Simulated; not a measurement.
# 1T-NiSe2 monolayer in a perpendicular field

What dipole does a perpendicular field induce in the 1T-NiSe2 monolayer, and does the gap follow? A positive field points along +c.

Program: an electronic-structure code. Level of theory: plane-wave DFT, PBE-D3(BJ), built-in PAW (set soft_1); PAW set soft_1. Results are calculated unless marked as measured.

## 1. The starting structure

The cell holds 3 atoms: 2 Se and 1 Ni. Its edges and angles: a = 3.550 Å, b = 3.550 Å, c = 35.441 Å, α = 90.0°, β = 90.0°, γ = 120.0°. Vacuum lies along c.

## 2. Relaxing the slab

The starting cell is a guess, so the in-plane lattice and the atoms are relaxed first, with the slab cut off from its images along the normal.

input.yaml reads:

```yaml
crystal:
  lattice:
    - [3.55, 0.0, 0.0]
    - [-1.775, 3.0743901834, 0.0]
    - [0.0, 0.0, 35.4414840308]
  atoms:
    - { symbol: Se, position: [0.6666666667, 0.3333333333, 0.4683776781] }
    - { symbol: Ni, position: [0.0, 0.0, 0.5] }
    - { symbol: Se, position: [0.3333333333, 0.6666666667, 0.5316223219] }
  periodic: [true, true, false]
kpoints:
  mp_grid: { grid: [12, 12, 1] }
hamiltonian:
  xc: pbe
  dispersion: d3bj
  pseudopotentials: { kind: paw, paw: { folder: soft_1 } }
scf:
  occupations: { method: fermi_dirac, width: 0.05 }
  convergence: { dr2_threshold: 1.0e-09 }
relax:
  f_tol: 0.004
  max_steps: 90
  cell: {}
output:
  write_potential: true
  write_density: true
  volumetric_format: npy
```

The run is started by

```
$ dft run input.yaml --threads 2 --pin off --max-ram 3072MiB --backend cpu --events-out ev --progress --plain --runs-dir out
```

Numbers of over 12 decimals in the logs are rounded to 6 here.

Log:

```text
Warning: relax.cell: scf.convergence.dr2_threshold = 1e-9 eV is looser than the 2.00194948056e-10 eV advised for a relaxation that steers and ends on the stress (1e-10 eV for each atom of the cell: 3, times the square of relax.cell.stress_2d_tol = 0.05 N/m over 12.2 Å (the atoms' height at the walk's start and 5 Å past either face), 4.084e-2 GPa, over a crystal's default 0.05). What an SCF threshold leaves in a stress goes as its square root, and in the free energy as the threshold itself, and one threshold admits the most on a small cell: [figures from the program's tests cut] Set scf.convergence.dr2_threshold to 2.00194948056e-10 eV or tighter. [rest of the remark cut]
Engine: dft, aarch64-unknown-linux-gnu
Pseudopotentials: kind: paw
Pseudopotential: Se, paw, valence charge 16, recommended cutoff 420 eV (normal), soft_1/Se.paw
Pseudopotential: Ni, paw, valence charge 18, recommended cutoff 420 eV (normal), soft_1/Ni.paw
Functional definition: PBE
  parameter kappa = 0.804
  parameter beta = 0.066725
  exchange = pbe_x(kappa = kappa, mu = beta*pi^2/3)
  correlation = pbe_c(beta = beta)
Crystal: 3 atoms, lattice volume = 386.811 Å³
Basis set: ecut = 420 eV, 7481 PW (Γ), exchange–correlation on 48×48×480 points (8 copies of the dense FFT grid, shifted against one another)
Bands: 30, of which v1, the nominal top of the filled ones, is band 25 counted from 1 (24 counted from 0)
Symmetry: 12 space group operations
Space group: P-3m1 (ITA 164), of the structure as read, at distance tolerance 7.3e-5 Å
k-points: 19 of 144
Non-local potential: Se, projectors of the file, l = 0: 2, l = 1: 2, l = 2: 3, l = 3: 1
Non-local potential: Ni, projectors of the file, l = 0: 3, l = 1: 2, l = 2: 3, l = 3: 1
PAW form: soft (Blöchl's): semilocal exchange-correlation on the pseudo side does not see the compensation charge
PAW one-centre angular grid: Se, 590 points (default); XC on 64 Gauss nodes
PAW one-centre angular grid: Ni, 590 points (default); XC on 64 Gauss nodes
Initial density: superposition of atomic densities (neutral atoms: chi_scale 0, normalization atom)
Initial wavefunctions: pseudopotential atomic-orbital guess
Functional: x = pbe(κ = 0.804, μ = 0.219515), c = pbe(β = 0.066725)
SCF iter   1: F=—  HF=-16780.378380 eV  |F-HF|=—  |Δ(HF+E_count)|=         —  Δρ=4.50e-2  dr2=8.89e0  ethr=3.10e-3  ⟨swp⟩=13.8  Hψ=3736  notcnv=0
preconditioner: auto → LDOS  [insulator: Δε(μ)=0.199 eV  Ē_g=9.844 eV  σ=0.050 eV  W_gap=0.76  n_scr=20 (ndim 8)  ℏωp=8.9 eV  f_vac=0.826  D(μ)=0.96/eV (n_scr^D=6)  ε∞_Penn≈1.8  β→1.0]
SCF iter   2: F=—  HF=-16782.103188 eV  |F-HF|=—  |Δ(HF+E_count)|=    1.72e0  Δρ=1.04e-1  dr2=3.39e1  ethr=3.10e-3  ⟨swp⟩=5.3  Hψ=1698  notcnv=0  recentre
preconditioner: auto → Resta (q_TF=auto, 1.940 Å⁻¹)  ε∞=2.1  [insulator: Δε(μ)=0.949 eV  Ē_g=8.415 eV  σ=0.050 eV  W_gap=1.00  n_scr=20 (ndim 8)  ℏωp=8.9 eV  f_vac=0.826  D(μ)=0.00/eV (n_scr^D=0)  ε∞_Penn≈2.1  vacuum switching on, ρ_ref=5.1e-3 e/Å³  β→0.5]
SCF iter   3: F=—  HF=-16779.477266 eV  |F-HF|=—  |Δ(HF+E_count)|=    2.63e0  Δρ=2.06e-2  dr2=1.80e0  ethr=3.10e-3  ⟨swp⟩=5.1  Hψ=1698  notcnv=0  defer=1
SCF iter   4: F=—  HF=-16779.277310 eV  |F-HF|=—  |Δ(HF+E_count)|=   2.00e-1  Δρ=4.79e-3  dr2=7.92e-2  ethr=3.10e-3  ⟨swp⟩=2.7  Hψ=972  notcnv=0
SCF iter   5: F=—  HF=-16779.275144 eV  |F-HF|=—  |Δ(HF+E_count)|=   2.17e-3  Δρ=2.14e-3  dr2=1.48e-2  ethr=1.58e-4  ⟨swp⟩=4.0  Hψ=1170  notcnv=0
SCF iter   6: F=—  HF=-16779.274842 eV  |F-HF|=—  |Δ(HF+E_count)|=   3.01e-4  Δρ=3.89e-4  dr2=4.69e-4  ethr=2.96e-5  ⟨swp⟩=2.6  Hψ=871  notcnv=0
SCF iter   7: F=—  HF=-16779.275237 eV  |F-HF|=—  |Δ(HF+E_count)|=   3.95e-4  Δρ=3.37e-4  dr2=3.26e-4  ethr=9.38e-7  ⟨swp⟩=3.3  Hψ=1080  notcnv=0
SCF iter   8: F=—  HF=-16779.275286 eV  |F-HF|=—  |Δ(HF+E_count)|=   4.92e-5  Δρ=2.64e-5  dr2=3.21e-6  ethr=6.52e-7  ⟨swp⟩=2.6  Hψ=850  notcnv=0  defer=1
SCF iter   9: F=—  HF=-16779.275280 eV  |F-HF|=—  |Δ(HF+E_count)|=   6.47e-6  Δρ=9.63e-6  dr2=2.14e-7  ethr=6.42e-9  ⟨swp⟩=4.6  Hψ=1402  notcnv=0
SCF iter  10: F=—  HF=-16779.275281 eV  |F-HF|=—  |Δ(HF+E_count)|=   7.87e-7  Δρ=3.50e-6  dr2=3.82e-8  ethr=4.27e-10  ⟨swp⟩=3.3  Hψ=1102  notcnv=0
SCF iter  11: F=—  HF=-16779.275281 eV  |F-HF|=—  |Δ(HF+E_count)|=   1.40e-7  Δρ=5.88e-7  dr2=1.77e-9  ethr=7.64e-11  ⟨swp⟩=2.9  Hψ=1144  notcnv=0
SCF iter  12: F=-16779.275281 eV  HF=-16779.275281 eV  |F-HF|=2.34e-9  |Δ(HF+E_count)|=   4.58e-8  Δρ=1.78e-7  dr2=8.90e-11  ethr=2.00e-12  ⟨swp⟩=11.5  Hψ=4160  notcnv=0
SCF 1 converged in 12 iterations: F = -16779.275281 eV  dr2 = 8.90e-11
  greatest PAW one-centre occupation: 1.000 electrons in one spin orbital (limit 2), on the Ni atom at site 1 (counted from 0), in its partial waves of l = 1
relax step   1: F+E_penalty+E_count = -16779.27528081 eV  Δ(F+E_penalty+E_count) = +0.000e0 eV  max|allowed force component| = 1.259e0 eV/Å  Δτ_max = 0.0000 Å  P = +1.932 N/m  Ω = 386.811 Å³  fix = [c, alpha, beta]  reactions: c +0.000 N/m  (12 SCF iters, accepted)
Crystal: 3 atoms, lattice volume = 373.949 Å³
Basis set: ecut = 420 eV, 7277 PW (Γ), exchange–correlation on 48×48×480 points (8 copies of the dense FFT grid, shifted against one another)
Initial density: handed on by an earlier stage of this run
Initial wavefunctions: those handed on with the density
iter 1 solved again at ethr=1.07e-4 eV; its pass at ethr=3.10e-3 eV (dr2=5.35e-2 eV) is discarded
SCF iter   1: F=—  HF=-16779.428769 eV  |F-HF|=—  |Δ(HF+E_count)|=         —  Δρ=5.43e-3  dr2=5.44e-2  ethr=1.07e-4  ⟨swp⟩=2.7  Hψ=3991  notcnv=0
preconditioner: auto → LDOS  [metal: Δε(μ)=0.102 eV  Ē_g=8.800 eV  σ=0.050 eV  W_gap=0.41  n_scr=22 (ndim 8)  ℏωp=9.0 eV  f_vac=0.819  D(μ)=0.59/eV (n_scr^D=6)  β→1.0]
SCF iter   2: F=—  HF=-16779.440038 eV  |F-HF|=—  |Δ(HF+E_count)|=   1.13e-2  Δρ=8.79e-3  dr2=1.98e-1  ethr=1.07e-4  ⟨swp⟩=3.2  Hψ=1202  notcnv=0  recentre
SCF iter   3: F=—  HF=-16779.423833 eV  |F-HF|=—  |Δ(HF+E_count)|=   1.62e-2  Δρ=3.31e-3  dr2=2.68e-2  ethr=1.07e-4  ⟨swp⟩=3.3  Hψ=1427  notcnv=0  defer=1
SCF iter   4: F=—  HF=-16779.421704 eV  |F-HF|=—  |Δ(HF+E_count)|=   2.13e-3  Δρ=3.99e-4  dr2=4.78e-4  ethr=5.36e-5  ⟨swp⟩=2.5  Hψ=844  notcnv=0  defer=1
SCF iter   5: F=—  HF=-16779.421680 eV  |F-HF|=—  |Δ(HF+E_count)|=   2.36e-5  Δρ=4.49e-5  dr2=7.40e-6  ethr=9.56e-7  ⟨swp⟩=3.0  Hψ=1167  notcnv=0  defer=1
SCF iter   6: F=—  HF=-16779.421630 eV  |F-HF|=—  |Δ(HF+E_count)|=   5.02e-5  Δρ=9.48e-6  dr2=6.64e-7  ethr=1.48e-8  ⟨swp⟩=3.7  Hψ=1429  notcnv=0  defer=1
SCF iter   7: F=—  HF=-16779.421664 eV  |F-HF|=—  |Δ(HF+E_count)|=   3.45e-5  Δρ=6.01e-6  dr2=8.96e-8  ethr=1.33e-9  ⟨swp⟩=2.8  Hψ=906  notcnv=0  defer=1
SCF iter   8: F=—  HF=-16779.421665 eV  |F-HF|=—  |Δ(HF+E_count)|=   4.01e-7  Δρ=1.44e-6  dr2=5.97e-9  ethr=1.79e-10  ⟨swp⟩=3.9  Hψ=1254  notcnv=0  defer=1
SCF iter   9: F=—  HF=-16779.421665 eV  |F-HF|=—  |Δ(HF+E_count)|=   8.36e-8  Δρ=1.19e-6  dr2=3.55e-9  ethr=2.00e-12  ⟨swp⟩=11.1  Hψ=4158  notcnv=0
SCF iter  10: F=-16779.421665 eV  HF=-16779.421665 eV  |F-HF|=9.28e-10  |Δ(HF+E_count)|=   7.71e-9  Δρ=1.10e-7  dr2=4.11e-11  ethr=2.00e-12  ⟨swp⟩=8.7  Hψ=3824  notcnv=0
SCF 2 converged in 10 iterations: F = -16779.421665 eV  dr2 = 4.11e-11
relax step   2: F+E_penalty+E_count = -16779.42166480 eV  Δ(F+E_penalty+E_count) = -1.464e-1 eV  max|allowed force component| = 8.348e-2 eV/Å  Δτ_max = 0.1479 Å  P = -0.204 N/m  Ω = 373.949 Å³  energy of the carried Pulay correction = +4.089e-4 eV  fix = [c, alpha, beta]  reactions: c -0.000 N/m  (10 SCF iters, accepted)
Crystal: 3 atoms, lattice volume = 374.376 Å³
iter 1 solved again at ethr=1.51e-7 eV; its pass at ethr=3.10e-3 eV (dr2=7.56e-5 eV) is discarded
SCF iter   1: F=—  HF=-16779.422388 eV  |F-HF|=—  |Δ(HF+E_count)|=         —  Δρ=2.24e-4  dr2=7.39e-5  ethr=1.51e-7  ⟨swp⟩=3.7  Hψ=3270  notcnv=0
preconditioner: auto → LDOS  [metal: Δε(μ)=0.120 eV  Ē_g=8.812 eV  σ=0.050 eV  W_gap=0.42  n_scr=22 (ndim 8)  ℏωp=9.0 eV  f_vac=0.821  D(μ)=0.64/eV (n_scr^D=6)  β→1.0]
SCF iter   2: F=—  HF=-16779.422369 eV  |F-HF|=—  |Δ(HF+E_count)|=   1.90e-5  Δρ=8.12e-5  dr2=1.40e-5  ethr=1.48e-7  ⟨swp⟩=3.0  Hψ=1209  notcnv=0
SCF iter   3: F=—  HF=-16779.422354 eV  |F-HF|=—  |Δ(HF+E_count)|=   1.46e-5  Δρ=5.95e-5  dr2=8.31e-6  ethr=2.80e-8  ⟨swp⟩=2.9  Hψ=1145  notcnv=0
SCF iter   4: F=—  HF=-16779.422340 eV  |F-HF|=—  |Δ(HF+E_count)|=   1.38e-5  Δρ=2.54e-5  dr2=1.84e-6  ethr=1.66e-8  ⟨swp⟩=2.8  Hψ=956  notcnv=0
SCF iter   5: F=—  HF=-16779.422373 eV  |F-HF|=—  |Δ(HF+E_count)|=   3.26e-5  Δρ=1.25e-5  dr2=3.20e-7  ethr=3.68e-9  ⟨swp⟩=2.0  Hψ=740  notcnv=0
SCF iter   6: F=—  HF=-16779.422373 eV  |F-HF|=—  |Δ(HF+E_count)|=   1.56e-8  Δρ=2.19e-6  dr2=9.34e-9  ethr=6.41e-10  ⟨swp⟩=2.6  Hψ=846  notcnv=0
SCF iter   7: F=-16779.422373 eV  HF=-16779.422373 eV  |F-HF|=4.43e-9  |Δ(HF+E_count)|=   1.52e-8  Δρ=4.13e-7  dr2=8.06e-10  ethr=2.00e-12  ⟨swp⟩=9.7  Hψ=4650  notcnv=0
SCF 3 converged in 7 iterations: F = -16779.422373 eV  dr2 = 8.06e-10
relax step   3: F+E_penalty+E_count = -16779.42237291 eV  Δ(F+E_penalty+E_count) = -7.081e-4 eV  max|allowed force component| = 1.660e-2 eV/Å  Δτ_max = 0.0081 Å  P = -0.041 N/m  Ω = 374.376 Å³  energy of the carried Pulay correction = +3.952e-4 eV  fix = [c, alpha, beta]  reactions: c -0.000 N/m  (7 SCF iters, accepted)
[...]
relax step   4: F+E_penalty+E_count = -16779.42239841 eV  Δ(F+E_penalty+E_count) = -2.550e-5 eV  max|allowed force component| = 3.461e-4 eV/Å  Δτ_max = 0.0020 Å  P = -0.001 N/m  Ω = 374.476 Å³  energy of the carried Pulay correction = +3.919e-4 eV  fix = [c, alpha, beta]  reactions: c -0.000 N/m  (6 SCF iters, accepted)
Initial wavefunctions: pseudopotential atomic-orbital guess (no wavefunctions were taken with the density)
iter 1 solved again at ethr=3.92e-7 eV; its pass at ethr=3.10e-3 eV (dr2=1.96e-4 eV) is discarded
SCF iter   1: F=—  HF=-16779.422005 eV  |F-HF|=—  |Δ(HF+E_count)|=         —  Δρ=1.78e-5  dr2=3.51e-7  ethr=3.92e-7  ⟨swp⟩=6.0  Hψ=5622  notcnv=0
preconditioner: auto → LDOS  [metal: Δε(μ)=0.092 eV  Ē_g=8.822 eV  σ=0.050 eV  W_gap=0.37  n_scr=22 (ndim 8)  ℏωp=9.0 eV  f_vac=0.821  D(μ)=0.61/eV (n_scr^D=6)  β→1.0]
SCF iter   2: F=—  HF=-16779.422020 eV  |F-HF|=—  |Δ(HF+E_count)|=   1.50e-5  Δρ=1.07e-4  dr2=3.13e-5  ethr=7.03e-10  ⟨swp⟩=4.2  Hψ=1623  notcnv=0
SCF iter   3: F=—  HF=-16779.422016 eV  |F-HF|=—  |Δ(HF+E_count)|=   4.16e-6  Δρ=1.18e-4  dr2=3.77e-5  ethr=7.03e-10  ⟨swp⟩=4.0  Hψ=1383  notcnv=0
SCF iter   4: F=—  HF=-16779.422017 eV  |F-HF|=—  |Δ(HF+E_count)|=   1.19e-6  Δρ=3.11e-6  dr2=2.71e-8  ethr=7.03e-10  ⟨swp⟩=3.1  Hψ=1282  notcnv=0
iter 5 met the thresholds in force, and the SCF goes on: an eigenvalue changes by 8.37 meV, over its tolerance of 1.06 meV (output.eigenvalues, Limitations)
SCF iter   5: F=-16779.422017 eV  HF=-16779.422017 eV  |F-HF|=7.91e-8  |Δ(HF+E_count)|=   3.16e-7  Δρ=3.68e-7  dr2=2.07e-10  ethr=2.00e-12  ⟨swp⟩=16.3  Hψ=5501  notcnv=0
SCF iter   6: F=-16779.422017 eV  HF=-16779.422017 eV  |F-HF|=1.02e-8  |Δ(HF+E_count)|=   6.91e-8  Δρ=1.18e-7  dr2=2.56e-11  ethr=1.00e-12  ⟨swp⟩=9.7  Hψ=4090  notcnv=0
SCF 5 converged in 6 iterations: F = -16779.422017 eV  dr2 = 2.56e-11
relax step   5: F+E_penalty+E_count = -16779.42201715 eV  Δ(F+E_penalty+E_count) = +3.813e-4 eV  max|allowed force component| = 4.032e-4 eV/Å  Δτ_max = 0.0000 Å  P = +0.000 N/m  Ω = 374.476 Å³  fix = [c, alpha, beta]  reactions: c +0.000 N/m  stress off target by 2.91e-4 N/m on what of the cell is left free  SCF on the basis re-selected at this cell (its energy is not comparable with the rows above)  (6 SCF iters)
basis re-selected at this cell: Δ(F+E_penalty+E_count) = +3.813e-4 eV, ΔP = +0.001 N/m vs the last step (what re-selecting the basis moved, of the pressure what is left beyond the Pulay correction that the steps carried, after the strain that the cell walked since its last selection, with what the two solves' SCF thresholds leave and, on support functions, any second-order correction that the steps lacked; it is no m [...]
SCF converged after 6 iterations
an eigenvalue changed by more than its tolerance at an iteration that met the thresholds in force, so the SCF went on 1 time: the last check found none over its tolerance
Free energy (F): -16779.422017 eV
Harris-Foulkes:  -16779.422017 eV  (|F-HF|=1.02e-8)
Internal energy: -16779.416336 eV  (E = F + TS)
E sigma→0 (E₀):  -16779.419177 eV
Entropy (-TS):   -0.005681 eV (-1.894 meV/atom)
Fermi energy:    -4.897984 eV
--- Per-component energies (eV) ---
  E_band       = -1911.329872
  E_kinetic    = 560.433689
  E_local      = -171041.793451  (includes V_loc(G=0)·N_el)
  E_nonlocal   = -827.358809
  E_hartree    = 85347.292074
  E_xc         = -282.972101
  E_vxc        = -326.255061  (∫ρ·V_xc dr)
  E_paw        = -5914.503563  (= ΣΔE_a)
  E_vpaw       = -970.940859  (= ΣTr[D̂ρ^β])
  E_aug_tail   = 0.000166  (compensation charges beyond the density's cutoff)
  E_ewald      = 75380.281472
  E_disp       = -0.795815  (pairwise vdW)
  E_smearing   = -0.005681  (= −TS)
  E_closure    = -0.000000  (closes the sum)
  Σ components = -16779.422017   (vs F -16779.422017, Δ=0.00e0)
--- Forces (eV/Å), atoms counted from 1 ---
  atom   1  Se     0.00000000    -0.00000000    -0.00040320
  atom   2  Ni     0.00000000     0.00000000     0.00000000
  atom   3  Se    -0.00000000     0.00000000     0.00040320
  max |Σ_I F_I| component: 2.31e-18 eV/Å
--- 2D stress c σ (N/m, compression-positive) ---
        0.000291       0.000000       0.000000
        0.000000       0.000291       0.000000
        0.000000       0.000000       0.000000
  P = ½ c Tr σ = 0.0003 N/m
--- Band table (eV; the first three rows and the last of 19) ---
  k-point 0: bands = [... 21 lower, -6.6964, -5.9847, -4.9022, -4.9022, -3.3448, -3.3448, -0.7186, -0.3829, ... 1 higher]
  k-point 1: bands = [... 21 lower, -6.7765, -5.8540, -5.3035, -5.0231, -3.7664, -3.3909, -0.5579, -0.2765, ... 1 higher]
  k-point 2: bands = [... 21 lower, -7.0118, -5.9757, -5.5446, -5.3630, -4.5671, -3.4752, -0.1864, 0.0073, ... 1 higher]
  k-point 18: bands = [... 21 lower, -8.1353, -7.3298, -6.6582, -6.6582, -4.4984, -4.4984, 1.0172, 2.7138, ... 1 higher]
  the weakly bound empty levels are not read free of the cell's end (no_gap_told)
--- Relaxed structure (4 steps of the walk, 4 accepted, 1 SCFs on fresh bases) ---
  F+E_penalty+E_count = -16779.42201715 eV   max|allowed force component| = 4.032e-4 eV/Å   (the final SCF, on the basis selected at the relaxed cell)
  cell:  # Å, volume = 374.4759 Å³
    - [3.492936, 0, 0]
    - [-1.746468, 3.024971, 0]
    - [0, 0, 35.4414840308]
  atoms:
    - { symbol: Se, position: [0.666667, 0.333333, 0.464490] }
    - { symbol: Ni, position: [0, 0, 0.5] }
    - { symbol: Se, position: [0.333333, 0.666667, 0.535510] }
```

The job ended after 45 s (2 threads of Arm Neoverse V1, shared host; peak memory 0.65 GiB; 88 s of CPU time).

This run has no spin polarisation, although Ni can carry a moment.

The steps of the relaxation:

```tsv
step	energy less that of the first step (eV)	largest force component (eV/Å)	volume (Å³)
1	0.0000	1.2594	386.81
2	-0.1464	0.0835	373.95
3	-0.1471	0.0166	374.38
4	-0.1471	0.0003	374.48
5*	-0.1467	0.0004	374.48
```

Relaxation steps marked * repeat the geometry before them on a plane-wave basis chosen anew for their cell, so energy and pressure can jump there.

The run keeps the 12 symmetry operations that it works with, so distortions that break them were not tested.

```tsv
cell as run	before	after	change
a (Å)	3.550	3.493	-1.6 %
b (Å)	3.550	3.493	-1.6 %
```

The atoms that moved most (Å, along periodic axes as changes of fractional coordinates times the final cell, across vacuum about the mean position):

```tsv
atom	dx	dy	dz	length
Se3	0.000	0.000	0.138	0.138
Se1	0.000	0.000	-0.138	0.138
```

The relaxed structure:

```xyz
3
Lattice="3.4929 0.0000 0.0000 -1.7465 3.0250 0.0000 0.0000 0.0000 35.4415" Properties=species:S:1:pos:R:3
Se    1.7465    1.0083   16.4622
Ni    0.0000    0.0000   17.7207
Se    0.0000    2.0166   18.9793
```

This step gave:

| Property | Result |
| --- | --- |
| energy at zero smearing | -16779.4192 eV |

The lattice constant a goes from 3.550 to 3.493 Å.

(Continued in part 2 of 2.)

[Logs are printed without paths, hosts, clocks, repeated set-up lines and the standing remarks that a program may print on its own settings, such as how far it seeks lower states.]

[Hosts, paths, dates, database ids (printed as entryN), source tags and the programs' standing remarks are cut or masked in the printed files.]

[Maps of the electrostatic potential energy from the program leave out the sawtooth potential of an applied field or a dipole correction, so their vacuum need not be flat; planar profiles and work functions include it.]
